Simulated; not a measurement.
## 1T-ZrS2 bilayer (AA) in a perpendicular field

Wanted: the out-of-plane response of the 1T-ZrS2 bilayer (AA). A positive field points along +c.

Calculated with an electronic-structure code; plane-wave DFT, PBE-D3(BJ), built-in PAW.

### Step 1. The starting structure

The cell holds 6 atoms: 4 S and 2 Zr. Cell: a = 3.680 Å, b = 3.680 Å, c = 49.602 Å, α = 90.0°, β = 90.0°, γ = 120.0°. Regions: layer 1: 1T-ZrS2, 3 atoms (2 S and 1 Zr); layer 2: 1T-ZrS2, 3 atoms (2 S and 1 Zr). Vacuum lies along c.

As a file:

```cif
data_structure
_symmetry_space_group_name_H-M 'P 1'
_symmetry_Int_Tables_number 1
_cell_length_a 3.6800
_cell_length_b 3.6800
_cell_length_c 49.6016
_cell_angle_alpha 90.000
_cell_angle_beta 90.000
_cell_angle_gamma 120.000
_cell_volume 581.73
loop_
_atom_site_label
_atom_site_type_symbol
_atom_site_fract_x
_atom_site_fract_y
_atom_site_fract_z
_atom_site_occupancy
S1 S 0.66667 0.33333 0.40624 1
Zr2 Zr 0.00000 0.00000 0.43800 1
S3 S 0.33333 0.66667 0.46976 1
S4 S 0.66667 0.33333 0.53024 1
Zr5 Zr 0.00000 0.00000 0.56200 1
S6 S 0.33333 0.66667 0.59376 1
```

### Step 2. Relaxing the slab

The starting cell is a guess, so the in-plane lattice and the atoms are relaxed first, with the slab cut off from its images along the normal.

input.yaml reads:

```yaml
crystal:
  lattice:
    - [3.68, 0.0, 0.0]
    - [-1.84, 3.1869734859, 0.0]
    - [0.0, 0.0, 49.6016082617]
  atoms:
    - { symbol: S, position: [0.6666666667, 0.3333333333, 0.4062368279] }
    - { symbol: Zr, position: [0.0, 0.0, 0.4379979365] }
    - { symbol: S, position: [0.3333333333, 0.6666666667, 0.4697590451] }
    - { symbol: S, position: [0.6666666667, 0.3333333333, 0.5302409549] }
    - { symbol: Zr, position: [0.0, 0.0, 0.5620020635] }
    - { symbol: S, position: [0.3333333333, 0.6666666667, 0.5937631721] }
  periodic: [true, true, false]
kpoints:
  mp_grid: { grid: [12, 12, 1] }
hamiltonian:
  xc: pbe
  dispersion: d3bj
scf:
  occupations: { method: fermi_dirac, width: 0.05 }
  convergence: { dr2_threshold: 1.0e-09 }
relax:
  f_tol: 0.004
  max_steps: 90
  cell: {}
output:
  write_potential: true
  write_density: true
  volumetric_format: npy
```

On the command line:

```bash
dft run input.yaml --threads 4 --pin off --max-ram 8192MiB --backend cpu --events-out ev --progress --plain --runs-dir out
```

Numbers of over 12 decimals in the logs are rounded to 6 here.

What it wrote:

```text
Warning: relax.cell: scf.convergence.dr2_threshold = 1e-9 eV is looser than the 1.61051307907e-10 eV advised for a relaxation that steers and ends on the stress (1e-10 eV for each atom of the cell: 6, times the square of relax.cell.stress_2d_tol = 0.05 N/m over 19.3 Å (the atoms' height at the walk's start and 5 Å past either face), 2.590e-2 GPa, over a crystal's default 0.05). What an SCF threshold leaves in a stress goes as its square root, and in the free energy as the threshold itself, and one threshold admits the most on a small cell: [figures from the program's tests cut] Set scf.convergence.dr2_threshold to 1.61051307907e-10 eV or tighter. [rest of the remark cut]
Engine: dft, aarch64-unknown-linux-gnu
Pseudopotentials: kind: paw
Pseudopotential: S, paw, valence charge 6, recommended cutoff 420 eV (normal), S.paw
Pseudopotential: Zr, paw, valence charge 12, recommended cutoff 420 eV (normal), Zr.paw
Functional definition: PBE
  parameter kappa = 0.804
  parameter beta = 0.066725
  exchange = pbe_x(kappa = kappa, mu = beta*pi^2/3)
  correlation = pbe_c(beta = beta)
Crystal: 6 atoms, lattice volume = 581.731 Å³
Basis set: ecut = 420 eV, 11349 PW (Γ), exchange–correlation on 50×50×720 points (8 copies of the dense FFT grid, shifted against one another)
Bands: 30, of which v1, the nominal top of the filled ones, is band 24 counted from 1 (23 counted from 0)
Symmetry: 12 space group operations
Space group: P-3m1 (ITA 164), of the structure as read, at distance tolerance 8.3e-5 Å
k-points: 19 of 144
Non-local potential: S, projectors of the file, l = 0: 2, l = 1: 2, l = 2: 2
Non-local potential: Zr, projectors of the file, l = 0: 3, l = 1: 2, l = 2: 2, l = 3: 2
PAW form: soft (Blöchl's): semilocal exchange-correlation on the pseudo side does not see the compensation charge
PAW one-centre angular grid: S, 110 points (default); XC on 64 Gauss nodes
PAW one-centre angular grid: Zr, 590 points (default); XC on 64 Gauss nodes
Initial density: superposition of atomic densities (neutral atoms: chi_scale 0, normalization atom), corrected by the library's trained network
Initial wavefunctions: pseudopotential atomic-orbital guess
Functional: x = pbe(κ = 0.804, μ = 0.219515), c = pbe(β = 0.066725)
SCF iter   1: F=—  HF=-11986.627557 eV  |F-HF|=—  |Δ(HF+E_count)|=         —  Δρ=6.81e-4  dr2=1.58e-2  ethr=1.77e-3  ⟨swp⟩=10.5  Hψ=3588  notcnv=0
preconditioner: auto → Resta (q_TF=auto, 1.800 Å⁻¹)  ε∞=2.6  [insulator: Δε(μ)=0.740 eV  Ē_g=6.880 eV  σ=0.050 eV  W_gap=1.00  n_scr=28 (ndim 8)  ℏωp=8.7 eV  f_vac=0.738  D(μ)=0.00/eV (n_scr^D=0)  ε∞_Penn≈2.6  vacuum switching on, ρ_ref=3.4e-3 e/Å³]
SCF iter   2: F=—  HF=-11986.628005 eV  |F-HF|=—  |Δ(HF+E_count)|=   4.48e-4  Δρ=6.56e-4  dr2=1.68e-2  ethr=3.30e-5  ⟨swp⟩=3.4  Hψ=1379  notcnv=0  defer=9
SCF iter   3: F=—  HF=-11986.626600 eV  |F-HF|=—  |Δ(HF+E_count)|=   1.40e-3  Δρ=2.11e-4  dr2=6.32e-4  ethr=3.30e-5  ⟨swp⟩=2.0  Hψ=710  notcnv=0  defer=9
SCF iter   4: F=—  HF=-11986.627331 eV  |F-HF|=—  |Δ(HF+E_count)|=   7.32e-4  Δρ=8.09e-5  dr2=1.04e-4  ethr=1.32e-6  ⟨swp⟩=3.2  Hψ=1176  notcnv=0  defer=9
SCF iter   5: F=—  HF=-11986.627422 eV  |F-HF|=—  |Δ(HF+E_count)|=   9.05e-5  Δρ=4.93e-5  dr2=4.43e-5  ethr=2.16e-7  ⟨swp⟩=2.9  Hψ=1101  notcnv=0  defer=9
SCF iter   6: F=—  HF=-11986.627483 eV  |F-HF|=—  |Δ(HF+E_count)|=   6.10e-5  Δρ=1.35e-5  dr2=3.09e-6  ethr=9.22e-8  ⟨swp⟩=2.5  Hψ=867  notcnv=0  defer=9
SCF iter   7: F=—  HF=-11986.627542 eV  |F-HF|=—  |Δ(HF+E_count)|=   5.89e-5  Δρ=5.03e-6  dr2=1.81e-7  ethr=6.44e-9  ⟨swp⟩=3.0  Hψ=1108  notcnv=0  defer=9
SCF iter   8: F=—  HF=-11986.627543 eV  |F-HF|=—  |Δ(HF+E_count)|=   8.52e-7  Δρ=9.91e-7  dr2=7.56e-9  ethr=3.78e-10  ⟨swp⟩=3.2  Hψ=1153  notcnv=0  defer=9
SCF iter   9: F=-11986.627543 eV  HF=-11986.627543 eV  |F-HF|=1.60e-9  |Δ(HF+E_count)|=   2.33e-8  Δρ=2.72e-7  dr2=4.85e-10  ethr=2.08e-12  ⟨swp⟩=12.4  Hψ=4958  notcnv=0
SCF 1 converged in 9 iterations: F = -11986.627543 eV  dr2 = 4.85e-10
  greatest PAW one-centre occupation: 0.995 electrons in one spin orbital (limit 2), on the Zr atom at site 4 (counted from 0), in its partial waves of l = 0
relax step   1: F+E_penalty+E_count = -11986.62754259 eV  Δ(F+E_penalty+E_count) = +0.000e0 eV  max|allowed force component| = 1.362e0 eV/Å  Δτ_max = 0.0000 Å  P = -7.550 N/m  Ω = 581.731 Å³  fix = [c, alpha, beta]  reactions: c +0.000 N/m  (9 SCF iters, accepted)
Crystal: 6 atoms, lattice volume = 573.076 Å³
Basis set: ecut = 420 eV, 11013 PW (Γ), exchange–correlation on 50×50×720 points (8 copies of the dense FFT grid, shifted against one another)
Initial density: handed on by an earlier stage of this run
Initial wavefunctions: those handed on with the density
iter 1 solved again at ethr=1.23e-3 eV; its pass at ethr=3.10e-3 eV (dr2=5.92e-1 eV) is discarded
SCF iter   1: F=—  HF=-11987.030370 eV  |F-HF|=—  |Δ(HF+E_count)|=         —  Δρ=5.41e-3  dr2=6.68e-1  ethr=1.23e-3  ⟨swp⟩=2.0  Hψ=4221  notcnv=0
preconditioner: auto → Resta (q_TF=auto, 1.805 Å⁻¹)  ε∞=2.5  [insulator: Δε(μ)=1.162 eV  Ē_g=7.183 eV  σ=0.050 eV  W_gap=1.00  n_scr=28 (ndim 8)  ℏωp=8.8 eV  f_vac=0.745  D(μ)=0.00/eV (n_scr^D=0)  ε∞_Penn≈2.5  vacuum switching on, ρ_ref=3.7e-3 e/Å³]
SCF iter   2: F=—  HF=-11986.904998 eV  |F-HF|=—  |Δ(HF+E_count)|=   1.25e-1  Δρ=2.76e-3  dr2=8.69e-2  ethr=1.23e-3  ⟨swp⟩=3.1  Hψ=1057  notcnv=0
SCF iter   3: F=—  HF=-11986.885346 eV  |F-HF|=—  |Δ(HF+E_count)|=   1.97e-2  Δρ=9.97e-4  dr2=7.48e-3  ethr=1.81e-4  ⟨swp⟩=3.0  Hψ=1227  notcnv=0
SCF iter   4: F=—  HF=-11986.884438 eV  |F-HF|=—  |Δ(HF+E_count)|=   9.08e-4  Δρ=3.89e-4  dr2=2.96e-3  ethr=1.56e-5  ⟨swp⟩=3.2  Hψ=1238  notcnv=0
SCF iter   5: F=—  HF=-11986.884205 eV  |F-HF|=—  |Δ(HF+E_count)|=   2.33e-4  Δρ=2.02e-4  dr2=5.42e-4  ethr=6.17e-6  ⟨swp⟩=2.8  Hψ=871  notcnv=0
SCF iter   6: F=—  HF=-11986.884195 eV  |F-HF|=—  |Δ(HF+E_count)|=   9.50e-6  Δρ=6.98e-5  dr2=4.43e-5  ethr=1.13e-6  ⟨swp⟩=2.7  Hψ=885  notcnv=0
SCF iter   7: F=—  HF=-11986.884206 eV  |F-HF|=—  |Δ(HF+E_count)|=   1.05e-5  Δρ=1.80e-5  dr2=3.36e-6  ethr=9.23e-8  ⟨swp⟩=3.1  Hψ=1135  notcnv=0
SCF iter   8: F=—  HF=-11986.884265 eV  |F-HF|=—  |Δ(HF+E_count)|=   5.97e-5  Δρ=3.07e-6  dr2=7.39e-8  ethr=7.01e-9  ⟨swp⟩=3.2  Hψ=1145  notcnv=0
SCF iter   9: F=—  HF=-11986.884265 eV  |F-HF|=—  |Δ(HF+E_count)|=   6.13e-8  Δρ=6.42e-7  dr2=9.33e-9  ethr=1.54e-10  ⟨swp⟩=3.3  Hψ=1256  notcnv=0
SCF iter  10: F=-11986.884265 eV  HF=-11986.884265 eV  |F-HF|=2.91e-11  |Δ(HF+E_count)|=  6.46e-10  Δρ=1.22e-7  dr2=1.43e-10  ethr=2.08e-12  ⟨swp⟩=9.7  Hψ=5008  notcnv=0
[...]
SCF iter   4: F=—  HF=-11987.021793 eV  |F-HF|=—  |Δ(HF+E_count)|=   5.34e-4  Δρ=8.60e-4  dr2=7.99e-3  ethr=6.20e-5  ⟨swp⟩=2.7  Hψ=1020  notcnv=0
SCF iter   5: F=—  HF=-11987.021010 eV  |F-HF|=—  |Δ(HF+E_count)|=   7.84e-4  Δρ=2.35e-4  dr2=2.06e-4  ethr=1.66e-5  ⟨swp⟩=2.9  Hψ=1003  notcnv=0
SCF iter   6: F=—  HF=-11987.021094 eV  |F-HF|=—  |Δ(HF+E_count)|=   8.47e-5  Δρ=5.35e-5  dr2=8.28e-6  ethr=4.28e-7  ⟨swp⟩=3.2  Hψ=1242  notcnv=0
SCF iter   7: F=—  HF=-11987.021197 eV  |F-HF|=—  |Δ(HF+E_count)|=   1.03e-4  Δρ=1.06e-5  dr2=4.72e-7  ethr=1.72e-8  ⟨swp⟩=3.3  Hψ=1307  notcnv=0
SCF iter   8: F=—  HF=-11987.021252 eV  |F-HF|=—  |Δ(HF+E_count)|=   5.54e-5  Δρ=2.23e-6  dr2=2.31e-8  ethr=9.83e-10  ⟨swp⟩=3.2  Hψ=1190  notcnv=0
SCF iter   9: F=—  HF=-11987.021253 eV  |F-HF|=—  |Δ(HF+E_count)|=   3.09e-8  Δρ=4.54e-7  dr2=2.13e-9  ethr=4.82e-11  ⟨swp⟩=3.3  Hψ=1249  notcnv=0
SCF iter  10: F=-11987.021253 eV  HF=-11987.021253 eV  |F-HF|=2.91e-11  |Δ(HF+E_count)|=   2.36e-9  Δρ=1.19e-7  dr2=1.42e-10  ethr=2.08e-12  ⟨swp⟩=11.4  Hψ=4497  notcnv=0
SCF 3 converged in 10 iterations: F = -11987.021253 eV  dr2 = 1.42e-10
relax step   3: F+E_penalty+E_count = -11987.02125253 eV  Δ(F+E_penalty+E_count) = -1.370e-1 eV  max|allowed force component| = 6.885e-2 eV/Å  Δτ_max = 0.1935 Å  P = -0.815 N/m  Ω = 572.643 Å³  energy of the carried Pulay correction = +1.823e-4 eV  fix = [c, alpha, beta]  reactions: c -0.000 N/m  (10 SCF iters, accepted)
[...]
relax step   4: F+E_penalty+E_count = -11987.00753676 eV  Δ(F+E_penalty+E_count) = +1.372e-2 eV  max|allowed force component| = 1.535e-1 eV/Å  Δτ_max = 0.1950 Å  P = +0.023 N/m  Ω = 569.371 Å³  energy of the carried Pulay correction = +2.486e-4 eV  fix = [c, alpha, beta]  (10 SCF iters, rejected (line search))
[...]
relax step   5: F+E_penalty+E_count = -11987.02774647 eV  Δ(F+E_penalty+E_count) = -6.494e-3 eV  max|allowed force component| = 2.077e-2 eV/Å  Δτ_max = 0.0527 Å  P = -0.038 N/m  Ω = 569.994 Å³  energy of the carried Pulay correction = +2.360e-4 eV  fix = [c, alpha, beta]  reactions: c -0.000 N/m  (10 SCF iters, accepted)
[...]
relax step   6: F+E_penalty+E_count = -11987.02851019 eV  Δ(F+E_penalty+E_count) = -7.637e-4 eV  max|allowed force component| = 3.018e-3 eV/Å  Δτ_max = 0.0242 Å  P = +0.026 N/m  Ω = 569.420 Å³  energy of the carried Pulay correction = +2.477e-4 eV  fix = [c, alpha, beta]  reactions: c +0.000 N/m  (9 SCF iters, accepted)
Initial wavefunctions: pseudopotential atomic-orbital guess (no wavefunctions were taken with the density)
iter 1 solved again at ethr=6.08e-8 eV; its pass at ethr=3.10e-3 eV (dr2=2.92e-5 eV) is discarded
SCF iter   1: F=—  HF=-11987.028229 eV  |F-HF|=—  |Δ(HF+E_count)|=         —  Δρ=9.26e-6  dr2=5.98e-8  ethr=6.08e-8  ⟨swp⟩=6.6  Hψ=6642  notcnv=0
preconditioner: auto → Resta (q_TF=auto, 1.807 Å⁻¹)  ε∞=2.5  [insulator: Δε(μ)=1.010 eV  Ē_g=7.250 eV  σ=0.050 eV  W_gap=1.00  n_scr=28 (ndim 8)  ℏωp=8.8 eV  f_vac=0.750  D(μ)=0.00/eV (n_scr^D=0)  ε∞_Penn≈2.5  vacuum switching on, ρ_ref=3.8e-3 e/Å³]
SCF iter   2: F=—  HF=-11987.028233 eV  |F-HF|=—  |Δ(HF+E_count)|=   4.29e-6  Δρ=4.69e-6  dr2=1.71e-8  ethr=1.25e-10  ⟨swp⟩=3.8  Hψ=1694  notcnv=0
SCF iter   3: F=—  HF=-11987.028233 eV  |F-HF|=—  |Δ(HF+E_count)|=   4.55e-8  Δρ=1.39e-6  dr2=2.21e-8  ethr=3.57e-11  ⟨swp⟩=2.5  Hψ=1102  notcnv=0
SCF iter   4: F=—  HF=-11987.028233 eV  |F-HF|=—  |Δ(HF+E_count)|=  7.99e-10  Δρ=3.47e-7  dr2=1.19e-9  ethr=3.57e-11  ⟨swp⟩=2.8  Hψ=954  notcnv=0
SCF iter   5: F=-11987.028233 eV  HF=-11987.028233 eV  |F-HF|=2.35e-10  |Δ(HF+E_count)|=  9.82e-11  Δρ=1.54e-7  dr2=2.10e-10  ethr=2.08e-12  ⟨swp⟩=15.8  Hψ=4929  notcnv=0
SCF 7 converged in 5 iterations: F = -11987.028233 eV  dr2 = 2.10e-10
relax step   7: F+E_penalty+E_count = -11987.02823335 eV  Δ(F+E_penalty+E_count) = +2.768e-4 eV  max|allowed force component| = 3.013e-3 eV/Å  Δτ_max = 0.0000 Å  P = +0.027 N/m  Ω = 569.420 Å³  fix = [c, alpha, beta]  reactions: c +0.000 N/m  stress off target by 2.70e-2 N/m on what of the cell is left free  SCF on the basis re-selected at this cell (its energy is not comparable with the rows above)  (5 SCF iters)
basis re-selected at this cell: Δ(F+E_penalty+E_count) = +2.768e-4 eV, ΔP = +0.001 N/m vs the last step (what re-selecting the basis moved, of the pressure what is left beyond the Pulay correction that the steps carried, after the strain that the cell walked since its last selection, with what the two solves' SCF thresholds leave and, on support functions, any second-order correction that the steps lacked; it is no m [...]
WARN: The output density's exchange-correlation potential varies sharply where the density is thin. Do not read a vacuum level from v_tot or v_xc, or from such a field of the output density. On a cell that repeats whose density bears no net charge and no dipole along the vacuum's axis use v_es (v_loc + v_h of the components); under efield.dipole_correction with no amplitude use v_es + v_field, which holds any externa [...]
SCF converged after 5 iterations
Free energy (F): -11987.028233 eV
Harris-Foulkes:  -11987.028233 eV  (|F-HF|=2.35e-10)
Internal energy: -11987.028231 eV  (E = F + TS)
E sigma→0 (E₀):  -11987.028232 eV
Entropy (-TS):   -0.000003 eV (-0.000 meV/atom)
Fermi energy:    -5.892292 eV
--- Per-component energies (eV) ---
  E_band       = -971.245117
  E_kinetic    = 1094.292577
  E_local      = -162745.869083  (includes V_loc(G=0)·N_el)
  E_nonlocal   = 269.272617
  E_hartree    = 80661.920372
  E_xc         = -714.041630
  E_vxc        = -734.323215  (∫ρ·V_xc dr)
  E_paw        = -8307.712260  (= ΣΔE_a)
  E_vpaw       = -178.456471  (= ΣTr[D̂ρ^β])
  E_aug_tail   = 0.000054  (compensation charges beyond the density's cutoff)
  E_ewald      = 77756.914583
  E_disp       = -1.805459  (pairwise vdW)
  E_smearing   = -0.000003  (= −TS)
  E_closure    = 0.000000  (closes the sum)
  Σ components = -11987.028233   (vs F -11987.028233, Δ=0.00e0)
--- Forces (eV/Å), atoms counted from 1 ---
  atom   1  S     -0.00000000     0.00000000     0.00104023
  atom   2  Zr     0.00000000    -0.00000000     0.00301328
  atom   3  S      0.00000000    -0.00000000    -0.00136058
  atom   4  S      0.00000000     0.00000000     0.00136058
  atom   5  Zr    -0.00000000     0.00000000    -0.00301328
  atom   6  S      0.00000000    -0.00000000    -0.00104023
  max |Σ_I F_I| component: 1.85e-17 eV/Å
--- 2D stress c σ (N/m, compression-positive) ---
        0.027011       0.000000      -0.000000
       -0.000000       0.027011      -0.000000
       -0.000000      -0.000000       0.000000
  P = ½ c Tr σ = 0.0270 N/m
--- Band table (eV; the first three rows and the last of 19) ---
  k-point 0: bands = [... 20 lower, -6.4759, -6.4759, -6.3792, -6.3792, -4.7357, -4.7357, -4.7110, -4.7110, ... 2 higher]
  k-point 1: bands = [... 20 lower, -6.8511, -6.6879, -6.6054, -6.5767, -4.6742, -4.6397, -4.4864, -4.4593, ... 2 higher]
  k-point 2: bands = [... 20 lower, -7.0860, -7.0635, -6.9371, -6.5668, -4.7407, -4.7180, -3.9871, -3.9820, ... 2 higher]
  k-point 18: bands = [... 20 lower, -8.1949, -8.1773, -8.1773, -7.8401, -3.9848, -3.9212, -3.3447, -3.3447, ... 2 higher]
  the weakly bound empty levels are not read free of the cell's end (no_gap_told)
--- Relaxed structure (6 steps of the walk, 5 accepted, 1 SCFs on fresh bases) ---
  F+E_penalty+E_count = -11987.02823335 eV   max|allowed force component| = 3.013e-3 eV/Å   (the final SCF, on the basis selected at the relaxed cell)
  cell:  # Å, volume = 569.4196 Å³
    - [3.640852, 0.0, 0]
    - [-1.820426, 3.153070, 0]
    - [0, 0, 49.6016082617]
  atoms:
    - { symbol: S, position: [0.666667, 0.333333, 0.412617] }
    - { symbol: Zr, position: [0, 0, 0.442089] }
    - { symbol: S, position: [0.333333, 0.666667, 0.471505] }
    - { symbol: S, position: [0.666667, 0.333333, 0.528495] }
    - { symbol: Zr, position: [0, 0, 0.557911] }
    - { symbol: S, position: [0.333333, 0.666667, 0.587383] }
```

The job ended after 52 s (4 threads of Arm Neoverse V1, shared host; peak memory 1.1 GiB).

The steps of the relaxation:

| step | energy less that of the first step (eV) | largest force component (eV/Å) | volume (Å³) |
| --- | --- | --- | --- |
| 1 | 0.0000 | 1.3619 | 581.73 |
| 2 | -0.2567 | 0.8664 | 573.08 |
| 3 | -0.3937 | 0.0689 | 572.64 |
| 4 | -0.3800 | 0.1535 | 569.37 |
| 5 | -0.4002 | 0.0208 | 569.99 |
| 6 | -0.4010 | 0.0030 | 569.42 |
| 7* | -0.4007 | 0.0030 | 569.42 |

Relaxation steps marked * repeat the geometry before them on a plane-wave basis chosen anew for their cell, so energy and pressure can jump there. Relaxation step 4 was tried and not accepted.

The run keeps the 12 symmetry operations that it works with, so distortions that break them were not tested.

| cell as run | before | after | change |
| --- | --- | --- | --- |
| a (Å) | 3.680 | 3.641 | -1.1 % |
| b (Å) | 3.680 | 3.641 | -1.1 % |

The atoms that moved most (Å, along periodic axes as changes of fractional coordinates times the final cell, across vacuum about the mean position):

| atom | dx | dy | dz | length |
| --- | --- | --- | --- | --- |
| S1 | 0.000 | 0.000 | 0.316 | 0.316 |
| S6 | 0.000 | 0.000 | -0.316 | 0.316 |
| Zr2 | 0.000 | 0.000 | 0.203 | 0.203 |
| Zr5 | 0.000 | 0.000 | -0.203 | 0.203 |
| S4 | 0.000 | 0.000 | -0.087 | 0.087 |
| S3 | 0.000 | 0.000 | 0.087 | 0.087 |

Final coordinates:

```xyz
6
Lattice="3.6409 0.0000 0.0000 -1.8204 3.1531 0.0000 0.0000 0.0000 49.6016" Properties=species:S:1:pos:R:3
S     1.8204    1.0510   20.4665
Zr    0.0000    0.0000   21.9283
S     0.0000    2.1020   23.3874
S     1.8204    1.0510   26.2142
Zr    0.0000    0.0000   27.6733
S     0.0000    2.1020   29.1351
```

The lattice constant a goes from 3.680 to 3.641 Å.

(Continued in part 2 of 3.)

[Logs are printed without paths, hosts, clocks, repeated set-up lines and the standing remarks that a program may print on its own settings, such as how far it seeks lower states.]

[Hosts, paths, dates, database ids (printed as entryN), source tags and the programs' standing remarks are cut or masked in the printed files.]

[Maps of the electrostatic potential energy from the program leave out the sawtooth potential of an applied field or a dipole correction, so their vacuum need not be flat; planar profiles and work functions include it.]
